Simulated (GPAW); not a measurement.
# Cu K-edge XANES of Al2Cu (P4/mmm)

What does one-electron theory with a core hole give for the Cu K edge of Al2Cu (P4/mmm)?

Main program and level: GPAW 26.7.0; X-ray absorption from dipole matrix elements to empty bands, plane-wave PAW LDA.

## 1. Starting point

Symmetry: P4/mmm, No. 123, tetragonal system. Conventional cell: a = 4.105 Å, b = 4.105 Å, c = 2.891 Å, α = 90.00°, β = 90.00°, γ = 90.00°. Cu has 8 Al at 2.51 Å nearest. Nearest to Al lie 4 Cu at 2.51 Å. Farther neighbours are not listed.

Coordinates:

```xyz
3
Lattice="4.1052 0.0000 0.0000 0.0000 4.1052 0.0000 0.0000 0.0000 2.8913" Properties=species:S:1:pos:R:3 pbc="T T T"
Cu    0.0000    0.0000    0.0000
Al    0.0000    2.0526    1.4457
Al    2.0526    0.0000    1.4457
```

## 2. The field without a hole

The ground state comes first: it tells whether the system has a gap, which decides how the excited electron is treated.

scf.py reads:

```python
import numpy as np
from ase import Atoms
from ase.parallel import parprint, paropen
from gpaw import GPAW, PW, FermiDirac, Mixer, MixerDif, setup_paths
from gpaw.test import gen
setup_paths.insert(0, '.')
gen('Cu', name='nch1s', xcname='LDA', corehole=(1, 0, 0), write_xml=True)
from gpaw.mpi import world
world.barrier()

atoms = Atoms('CuAl2',
    cell=[[4.105182, 0, 0],
     [0, 4.105182, 0],
     [0, 0, 2.891313]],
    scaled_positions=[[0, 0, 0],
     [0, 0.5, 0.5],
     [0.5, 0, 0.5]],
    pbc=True)
atoms.calc = calc = GPAW(legacy_gpaw=True, mode=PW(430), xc='LDA', setups={0: 'nch1s'},
    kpts={'size': (6, 6, 9), 'gamma': True}, occupations=FermiDirac(0.05),
    charge=0, mixer=Mixer(0.1, 5, 50), maxiter=150,
    convergence={'density': 0.0001}, txt='scf.txt')
energy = atoms.get_potential_energy() + calc.get_reference_energy()
ef = calc.get_fermi_level()
out = dict(energy=energy, fermi=ef, forces=atoms.get_forces().tolist())
parprint(f'all-electron energy {energy:.4f} eV, Fermi level {ef:.4f} eV')
ev = np.array([[calc.get_eigenvalues(k, s) for k in range(len(calc.get_ibz_k_points()))] for s in range(calc.get_number_of_spins())])
out['homo'], out['lumo'], out['counts'] = ev[ev < ef].max(), ev[ev > ef].min(), sorted(set((ev < ef).sum((0, 2)).tolist()))
out['filled'] = (ev[:, 0] < ef).sum(1).tolist()
import json
with paropen('out.json', 'w') as f:
    json.dump(out, f)
```

On the command line:

```console
> OMP_NUM_THREADS=1 mpirun -n 4 gpaw python scf.py
```

Numbers of over 12 decimals in the logs are rounded to 6 here.

What it wrote:

```text
Input parameters:
  convergence: {density: 0.0001}
  kpts: {gamma: True,
         size: (6, 6, 9)}
  maxiter: 150
  mixer: {backend: pulay,
          beta: 0.1,
          method: separate,
          nmaxold: 5,
          weight: 50}
  mode: {ecut: 430.0,
         name: pw}
  occupations: {fixmagmom: False,
                name: fermi-dirac,
                width: 0.05}
  setups: {0: nch1s}

Initialize ...

[... PAW data sets ...]

Reference energy: -58107.939667  # eV

Spin-paired calculation

[... convergence settings ...]
Symmetries present (total): 16
  [... symmetry matrices ...]

324 k-points: 6 x 6 x 9 Monkhorst-Pack grid + [1/12,1/12,0.000000]
50 k-points in the irreducible part of the Brillouin zone
       k-points in crystal coordinates                weights
   0:     0.00000000    0.00000000    0.00000000          1/324
   1:     0.00000000    0.00000000    0.11111111          2/324
   2:     0.00000000    0.00000000    0.22222222          2/324
   3:     0.00000000    0.00000000    0.33333333          2/324
   4:     0.00000000    0.00000000    0.44444444          2/324
   5:     0.16666667    0.00000000    0.00000000          4/324
   6:     0.16666667    0.00000000    0.11111111          8/324
   7:     0.16666667    0.00000000    0.22222222          8/324
   8:     0.16666667    0.00000000    0.33333333          8/324
   9:     0.16666667    0.00000000    0.44444444          8/324
          ...
  49:     0.50000000    0.50000000    0.44444444          2/324

Wave functions: Plane wave expansion
  Cutoff energy: 430.000 eV
  Number of coefficients (min, max): 964, 1009
  Pulay-stress correction: 0.000000 eV/Ang^3 (de/decut=0.000000)
  Using FFTW library
  Wavefunction extrapolation:
    Improved wavefunction reuse through dual PAW basis

Occupation numbers: Fermi-Dirac:
  width: 0.0500  # eV

Eigensolver
   Davidson(niter=2)

Densities:
  Coarse grid: 20*20*14 grid
  Fine grid: 40*40*28 grid
  Total Charge: 0.000000

Density mixing:
  Method: separate
  Backend: pulay
  Linear mixing parameter: 0.1
  old densities: 5
  Width of damping distribution: 1.1
  Damping of long wavelength oscillations: 50

[... Hamiltonian set-up ...]
Number of atoms: 3
Number of atomic orbitals: 17
Number of bands in calculation: 15
Number of valence electrons: 17
Bands to converge: occupied

... initialized

Initializing position-dependent things.

Density initialized from atomic densities
Creating initial wave functions:
  15 bands from LCAO basis set

Positions:
   0 Cu     0.000000    0.000000    0.000000    ( 0.0000,  0.0000,  0.0000)
   1 Al     0.000000    2.052591    1.445656    ( 0.0000,  0.0000,  0.0000)
   2 Al     2.052591    0.000000    1.445656    ( 0.0000,  0.0000,  0.0000)

Unit cell:
           periodic     x           y           z      points  spacing
  1. axis:    yes    4.105182    0.000000    0.000000    20     0.2053
  2. axis:    yes    0.000000    4.105182    0.000000    20     0.2053
  3. axis:    yes    0.000000    0.000000    2.891313    14     0.2065

  Lengths:   4.105182   4.105182   2.891313
  Angles:   90.000000  90.000000  90.000000

Effective grid spacing dv^(1/3) = 0.2057

iter:   1   -15.440828
iter:   2   -13.421798   -0.91  -0.98
iter:   3   -13.205274   -1.38  -1.13
iter:   4   -13.109810   -2.04  -1.25
iter:   5   -13.095209   -2.39  -1.58
iter:   6   -13.095251   -2.72  -1.90
iter:   7   -13.078507   -2.42  -2.24
iter:   8   -13.078257   -4.77  -3.00
iter:   9   -13.078242c  -5.70  -3.08
iter:  10   -13.078352c  -4.64  -3.13
iter:  11   -13.078240c  -4.96  -3.20
iter:  12   -13.078237c  -6.46  -3.64
iter:  13   -13.078234c  -7.60c -3.72
iter:  14   -13.078233c  -6.88  -4.28c
iter:  15   -13.078233c  -8.53c -4.84c

Converged after 15 iterations.

Dipole moment: (-0.000000, -0.000000, -0.000000) |e|*Ang

Energy contributions relative to reference atoms: (reference = -58107.939667)

Kinetic:         -8.367220
Potential:       +8.430127
External:        +0.000000
XC:             -13.253170
Entropy (-ST):   -0.004763
Local:           +0.114413
SIC:             +0.000000
--------------------------
Free energy:    -13.080614
Extrapolated:   -13.078233

Showing only first 2 kpts
 Kpt  Band  Eigenvalues  Occupancy
  0     6      4.09754    2.00000
  0     7      4.09754    2.00000
  0     8      6.31669    1.82207
  0     9      7.33686    0.00000

  1     6      4.47605    2.00000
  1     7      4.47605    2.00000
  1     8      6.44060    0.92423
  1     9      7.46708    0.00000

Fermi level: 6.43301

No gap
No difference between direct/indirect transitions

Forces in eV/Ang:
  0 Cu    0.00000    0.00000    0.00000
  1 Al    0.00000    0.00000    0.00000
  2 Al    0.00000    0.00000    0.00000
Scalar-relativistic atomic LDA calculation for Cu (Copper, Z=29)
Core hole in 1s state (1s occupation: 2.0)
600 radial gridpoints.
|------------------------------------------------|
|------------------------------------------------|
[... the atom generator's iteration count ...]

Energy contributions:
-------------------------
Kinetic:    +1675.285700
XC:           -64.895881
Potential:  -3262.312180
-------------------------
Total:      -1651.922361

state      eigenvalue         ekin         rmax
-----------------------------------------------
1s^2.0 :  -324.467727   418.664247        0.034
2s^2.0 :   -38.956231    78.634526        0.197
2p^6.0 :   -33.679353    76.825479        0.158
3s^2.0 :    -4.193271    17.288793        0.614
3p^6.0 :    -2.647366    15.189343        0.619
3d^10.0:    -0.195673     9.285239        0.600
4s^1.0 :    -0.178486     1.169252        2.257
4p^0.0 :    -0.028757     0.396770        3.504
-----------------------------------------------
(units: Bohr and Hartree)

Generating PAW setup
Kinetic energy of the core from tauc = 1596.294566
Cutoffs:
rc(s)=2.200
rc(p)=2.200
rc(d)=2.000
rc(vbar)=1.800
rc(comp)=2.000
rc(nct)=2.200

Kinetic energy of the core states: 1581.264061
Charge: 0.0
Core electrons: 18.0
Valence electrons: 11.0
Pseudo-core charge: 0.387458
Shape function alpha=2.500
Pseudo-electron charge 4.216968
state    eigenvalue         norm
--------------------------------
4s(1) :    -0.178486     1.057125
*s    :     0.821514
4p(0) :    -0.028757     1.001617
*p    :     0.971243
3d(10):    -0.195673     0.277238
*d    :     0.804327
--------------------------------

Diagonalizing with gridspacing h=0.050

state   all-electron     PAW
-------------------------------
4s:      -0.178486    -0.178572
4p:      -0.028757    -0.028678
3d:      -0.195673    -0.196155
*f:                    0.071609
-------------------------------
all-electron energy -58121.0179 eV, Fermi level 6.4330 eV
```

The job ended after 6.1 s (4 MPI ranks of Arm Neoverse V2, shared host; peak memory 0.17 GiB; 24 s of CPU time).

The mesh shows no gap, so the system is treated as a metal and the core electron is put at the Fermi level (neutral cell).

## 3. Spectrum without a core hole, Cu atom 1

This cheap baseline ignores the attraction of the hole: it shows the absorber's empty states as they are in the ground state. The data set with a hole of occupation 0 only carries the core orbital.

The absorber has 8 Al at 2.51 Å and 2 Cu at 2.89 Å (10-fold, site symmetry 4/mmm).

xas.py reads:

```python
import numpy as np
from ase import Atoms
from ase.parallel import parprint, paropen
from gpaw import GPAW, PW, FermiDirac, Mixer, MixerDif, setup_paths
from gpaw.test import gen
setup_paths.insert(0, '.')
gen('Cu', name='nch1s', xcname='LDA', corehole=(1, 0, 0), write_xml=True)
from gpaw.mpi import world
world.barrier()

atoms = Atoms('CuAl2',
    cell=[[4.105182, 0, 0],
     [0, 4.105182, 0],
     [0, 0, 2.891313]],
    scaled_positions=[[0, 0, 0],
     [0, 0.5, 0.5],
     [0.5, 0, 0.5]],
    pbc=True)
atoms.calc = calc = GPAW(legacy_gpaw=True, mode=PW(430), xc='LDA', setups={0: 'nch1s'},
    kpts={'size': (8, 8, 12), 'gamma': True}, occupations=FermiDirac(0.1),
    charge=0, mixer=Mixer(0.1, 5, 50), maxiter=150,
    convergence={'density': 0.0001}, txt='scf.txt')
energy = atoms.get_potential_energy() + calc.get_reference_energy()
ef = calc.get_fermi_level()
out = dict(energy=energy, fermi=ef, forces=atoms.get_forces().tolist())
parprint(f'all-electron energy {energy:.4f} eV, Fermi level {ef:.4f} eV')
ev = np.array([[calc.get_eigenvalues(k, s) for k in range(len(calc.get_ibz_k_points()))] for s in range(calc.get_number_of_spins())])
out['homo'], out['lumo'], out['counts'] = ev[ev < ef].max(), ev[ev > ef].min(), sorted(set((ev < ef).sum((0, 2)).tolist()))
out['filled'] = (ev[:, 0] < ef).sum(1).tolist()

from ase.units import Ha
from gpaw.xas import dipole_matrix_elements
nb = int(calc.get_number_of_electrons() / 2) + 32
top = nb
nscf = calc.fixed_density(kpts={'size': (5, 5, 6), 'gamma': True},
    convergence={'eigenstates': 1.0}, txt='nscf.txt')
nscf.diagonalize_full_hamiltonian(nbands=nb)
cell = atoms.cell.array
ops = [cell.T @ U.T @ np.linalg.inv(cell.T) for U in nscf.wfs.kd.symmetry.op_scc]
E = np.arange(-25, 34, 0.1)
fwhm = np.interp(E, [4, 25], [1.55, 3.5])
Y, X, zero, highest = 0, 0, 1e9, 1e9
for spin in range(nscf.get_number_of_spins()):
    wfs = nscf.wfs
    A = dipole_matrix_elements(wfs.setups[0])
    eps = np.zeros((wfs.kd.nibzkpts, nb))
    d = np.zeros((3, A.shape[1], wfs.kd.nibzkpts, nb), complex)
    for kpt in wfs.kpt_u:
        if kpt.s == spin and 0 in kpt.P_ani:
            eps[kpt.k] = kpt.eps_n * Ha
            d[:, :, kpt.k] = (kpt.weight * wfs.nspins / 2) ** 0.5 * np.inner(A, kpt.P_ani[0])
    world.sum(eps)
    world.sum(d)
    T = np.einsum('amkn,bmkn->abkn', d, d.conj()).real
    T = sum(np.einsum('ai,ijkn,bj->abkn', R, T, R) for R in ops) / len(ops)
    empty = eps > ef
    zero, highest = min(zero, eps[empty].min()), min(highest, eps[:, top - 1].min())
    lines = [(eps, T, empty)] if spin == 0 else lines + [(eps, T, empty)]
for eps, T, empty in lines:
    f = np.einsum('aakn->akn', T).reshape(3, -1)
    x = eps.ravel() - zero
    w = np.interp(x, E, fwhm) / 2.35482
    g = np.exp(-0.5 * ((E[:, None] - x) / w) ** 2) / (w * (2 * np.pi) ** 0.5)
    Y = Y + (f * empty.ravel()) @ g.T
    X = X + (f * ~empty.ravel()) @ g.T
out.update(E=E.round(2).tolist(), xas=Y.tolist(), xes=X.tolist(), zero=zero, valid=highest - zero, nk=len(eps), nb=nb)
for i in range(0, len(E), 10):
    parprint(f'{E[i]:7.2f}', *(f'{v:10.3e}' for v in Y[:, i]))
import json
with paropen('out.json', 'w') as f:
    json.dump(out, f)
```

On the command line:

```console
> OMP_NUM_THREADS=1 mpirun -n 4 gpaw python xas.py
```

What it wrote:

```text
Input parameters:
  convergence: {density: 0.0001}
  kpts: {gamma: True,
         size: (8, 8, 12)}
  maxiter: 150
  mixer: {backend: pulay,
          beta: 0.1,
          method: separate,
          nmaxold: 5,
          weight: 50}
  mode: {ecut: 430.0,
         name: pw}
  occupations: {fixmagmom: False,
                name: fermi-dirac,
                width: 0.1}
  setups: {0: nch1s}

Initialize ...

[...]
*d    :     0.804327
--------------------------------

Diagonalizing with gridspacing h=0.050

state   all-electron     PAW
-------------------------------
4s:      -0.178486    -0.178572
4p:      -0.028757    -0.028678
3d:      -0.195673    -0.196155
*f:                    0.071609
-------------------------------
all-electron energy -58121.0116 eV, Fermi level 6.4218 eV
[...]
32.00  1.330e-07  1.330e-07  1.382e-07
  33.00  1.059e-07  1.059e-07  1.266e-07
[key lines of the parts left out:]
Converged after 17 iterations.
Dipole moment: (-0.000000, -0.000000, -0.000000) |e|*Ang
Free energy:    -13.085370
Fermi level: 6.42184
```

Wall time 22 s (4 MPI ranks); peak memory 0.3 GiB.

The Cu K spectrum, Cu atom 1, no core hole (energy from the lowest empty level; intensity scaled to a mean of 1 over the first 20 eV; polarised curves are means over the symmetry-equivalent atoms):

```
E (eV)  isotropic  ε ⊥ c  ε ∥ c
  -2.0       0.00   0.00   0.00
  -1.0       0.04   0.04   0.03
   0.0       0.27   0.30   0.22
   1.0       0.56   0.62   0.43
   2.0       0.62   0.59   0.67
   3.0       0.84   0.75   1.01
   4.0       0.98   0.89   1.17
   5.0       0.83   0.82   0.86
   6.0       0.82   0.76   0.94
   7.0       1.08   0.90   1.43
   8.0       1.06   0.97   1.25
   9.0       0.92   0.96   0.83
  10.0       0.79   0.82   0.72
  11.0       0.91   0.90   0.92
  12.0       1.08   1.11   1.02
  13.0       1.16   1.23   1.01
  14.0       1.12   1.15   1.07
  15.0       1.14   1.11   1.21
  16.0       1.20   1.22   1.15
  17.0       1.21   1.30   1.05
  18.0       1.29   1.35   1.17
  19.0       1.45   1.44   1.46
  20.0       1.56   1.51   1.66
  21.0       1.53   1.47   1.66
  22.0       1.52   1.47   1.63
  23.0       1.69   1.64   1.79
  24.0       1.92   1.88   1.99
  25.0       2.00   2.00   1.99
  26.0       1.91   1.96   1.80
  27.0       1.73   1.82   1.56
  28.0       1.56   1.66   1.37
  29.0       1.40   1.48   1.24
```

Main maxima below 29 eV (height): 4.0 eV (0.98), 7.4 eV (1.11), 13.0 eV (1.16), 20.2 eV (1.57) and 25.0 eV (2.00). A K edge sees empty p states on the absorber.

The same matrix elements for filled bands give the Cu K emission of Cu atom 1 (ground-state approximation; energy from the lowest empty level, largest value 1):

```
E (eV)  emission
-24.00      0.00
-23.25      0.00
-22.50      0.00
-21.75      0.00
-21.00      0.00
-20.25      0.00
-19.50      0.00
-18.75      0.00
-18.00      0.00
-17.25      0.00
-16.50      0.00
-15.75      0.00
-15.00      0.00
-14.25      0.00
-13.50      0.00
-12.75      0.00
-12.00      0.00
-11.25      0.00
-10.50      0.01
 -9.75      0.05
 -9.00      0.10
 -8.25      0.18
 -7.50      0.34
 -6.75      0.53
 -6.00      0.60
 -5.25      0.62
 -4.50      0.67
 -3.75      0.71
 -3.00      0.80
 -2.25      0.92
 -1.50      0.99
 -0.75      0.78
  0.00      0.36
  0.75      0.07
  1.50      0.00
  2.25      0.00
  3.00      0.00
```

Emission maxima: -1.6 eV (1.00).

## 4. Reference energy of the supercell

The photon energy needs a difference of total energies, so the cell and mesh of the coming hole run are first run without a hole.

scf.py, as its differences from that of step 2:

```diff
@@ -10,12 +10,33 @@
 
-atoms = Atoms('CuAl2',
-    cell=[[4.105182, 0, 0],
-     [0, 4.105182, 0],
-     [0, 0, 2.891313]],
+atoms = Atoms('Cu8Al16',
+    cell=[[4.105182, 4.105182, 5.782626],
+     [-4.105182, 4.105182, -5.782626],
+     [-4.105182, -4.105182, 5.782626]],
     scaled_positions=[[0, 0, 0],
      [0, 0.5, 0.5],
-     [0.5, 0, 0.5]],
+     [0.25, 0, 0.25],
+     [0.5, 0.5, 0],
+     [0.25, 0.5, 0.75],
+     [0.5, 0, 0.5],
+     [0.75, 0.5, 0.25],
+     [0.75, 0, 0.75],
+     [0.375, 0.25, 0.125],
+     [0.375, 0.75, 0.625],
+     [0.625, 0.25, 0.375],
+     [0.875, 0.75, 0.125],
+     [0.625, 0.75, 0.875],
+     [0.875, 0.25, 0.625],
+     [0.125, 0.75, 0.375],
+     [0.125, 0.25, 0.875],
+     [0.125, 0.75, 0.875],
+     [0.125, 0.25, 0.375],
+     [0.375, 0.75, 0.125],
+     [0.625, 0.25, 0.875],
+     [0.375, 0.25, 0.625],
+     [0.625, 0.75, 0.375],
+     [0.875, 0.25, 0.125],
+     [0.875, 0.75, 0.625]],
     pbc=True)
 atoms.calc = calc = GPAW(legacy_gpaw=True, mode=PW(430), xc='LDA', setups={0: 'nch1s'},
-    kpts={'size': (6, 6, 9), 'gamma': True}, occupations=FermiDirac(0.05),
+    kpts={'size': (3, 3, 3), 'gamma': True}, occupations=FermiDirac(0.1),
     charge=0, mixer=Mixer(0.1, 5, 50), maxiter=150,
```

On the command line:

```console
> OMP_NUM_THREADS=1 mpirun -n 4 gpaw python scf.py
```

What it wrote:

```text
Input parameters:
  convergence: {density: 0.0001}
  kpts: {gamma: True,
         size: (3, 3, 3)}
  maxiter: 150
  mixer: {backend: pulay,
          beta: 0.1,
          method: separate,
          nmaxold: 5,
          weight: 50}
  mode: {ecut: 430.0,
         name: pw}
  occupations: {fixmagmom: False,
                name: fermi-dirac,
                width: 0.1}
  setups: {0: nch1s}

Initialize ...

[...]
*s    :     0.821514
4p(0) :    -0.028757     1.001617
*p    :     0.971243
3d(10):    -0.195673     0.277238
*d    :     0.804327
--------------------------------

Diagonalizing with gridspacing h=0.050

state   all-electron     PAW
-------------------------------
4s:      -0.178486    -0.178572
4p:      -0.028757    -0.028678
3d:      -0.195673    -0.196155
*f:                    0.071609
-------------------------------
all-electron energy -464967.9694 eV, Fermi level 6.4455 eV
[key lines of the parts left out:]
Converged after 15 iterations.
Dipole moment: (-0.000000, 0.000000, -0.000000) |e|*Ang
Free energy:   -104.562601
Fermi level: 6.44555
```

Elapsed: 37 s, on 4 MPI ranks; peak memory 0.31 GiB; 2.5 min of CPU time.

Reference energy: -464967.969 eV with the cores included.

(Continued in part 2 of 2.)

[Banner, clock and machine lines of the logs are left out without a mark of their own.]

[Logs are printed without paths, hosts, clocks, repeated set-up lines and the standing remarks that a program may print on its own settings, such as how far it seeks lower states.]

[Hosts, paths, dates, database ids (printed as entryN), source tags and the programs' standing remarks are cut or masked in the printed files.]

[Lists of maxima count a maximum above −3 eV only where it reaches 4 % of the highest in the window and stands out from its surroundings by 2 % of it (1.5 % where it reaches 55 %); shoulders and weaker maxima are passed over, and of the rest the first, up to two pre-edge ones and the few strongest are named.]
